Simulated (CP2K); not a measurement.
The C K edge of 2-vinylpyrimidine was computed by TDDFT (CP2K XAS_TDP, aug-cc-pVDZ, TDA) at these levels: PBEh(45%), PBEh(45%) + GW2X and PBEh(60%). The first three lines of C1 (bonded to C and 2 H) with a strength over 0.0015, energy in eV and strength:

```
run           first          second           third
  1  284.25 (0.059)  289.12 (0.013)  289.75 (0.024)
  2  286.23 (0.049)  290.34 (0.007)  290.96 (0.013)
  3  280.26 (0.050)  284.37 (0.007)  284.99 (0.013)
```

**Question.** Which run is which?

Run 1: PBEh(60%) (60 % exact exchange). Run 2: PBEh(45%) + GW2X (45 % exact exchange). Run 3: PBEh(45%) (45 % exact exchange). Self-interaction lifts the core level, so the uncorrected lines rise with the share of exact exchange. The GW2X run keeps the spacings of its parent: 4.11 eV between the first two lines in run 2, 4.11 eV in run 3. Its shift is +5.97 eV, since the Kohn–Sham level at this share of exchange lies that far above the quasiparticle level.

Measured cost of the runs behind these results (CP2K, core-level spectrum, C6H6N2, 14 atoms, basis aug-cc-pVDZ), all on 2 threads of Arm Neoverse V2, shared host:

| level | runs | wall time |
| --- | --- | --- |
| PBEh(45%), all-electron | 2 | 56 s to 2.5 min each |
| PBEh(60%), all-electron | 1 | 2.5 min |

[Banner, clock and machine lines of the logs are left out without a mark of their own.]

[Logs are printed without paths, hosts, clocks, repeated set-up lines and the standing remarks that a program may print on its own settings, such as how far it seeks lower states.]

[Hosts, paths, dates, database ids (printed as entryN), source tags and the programs' standing remarks are cut or masked in the printed files.]
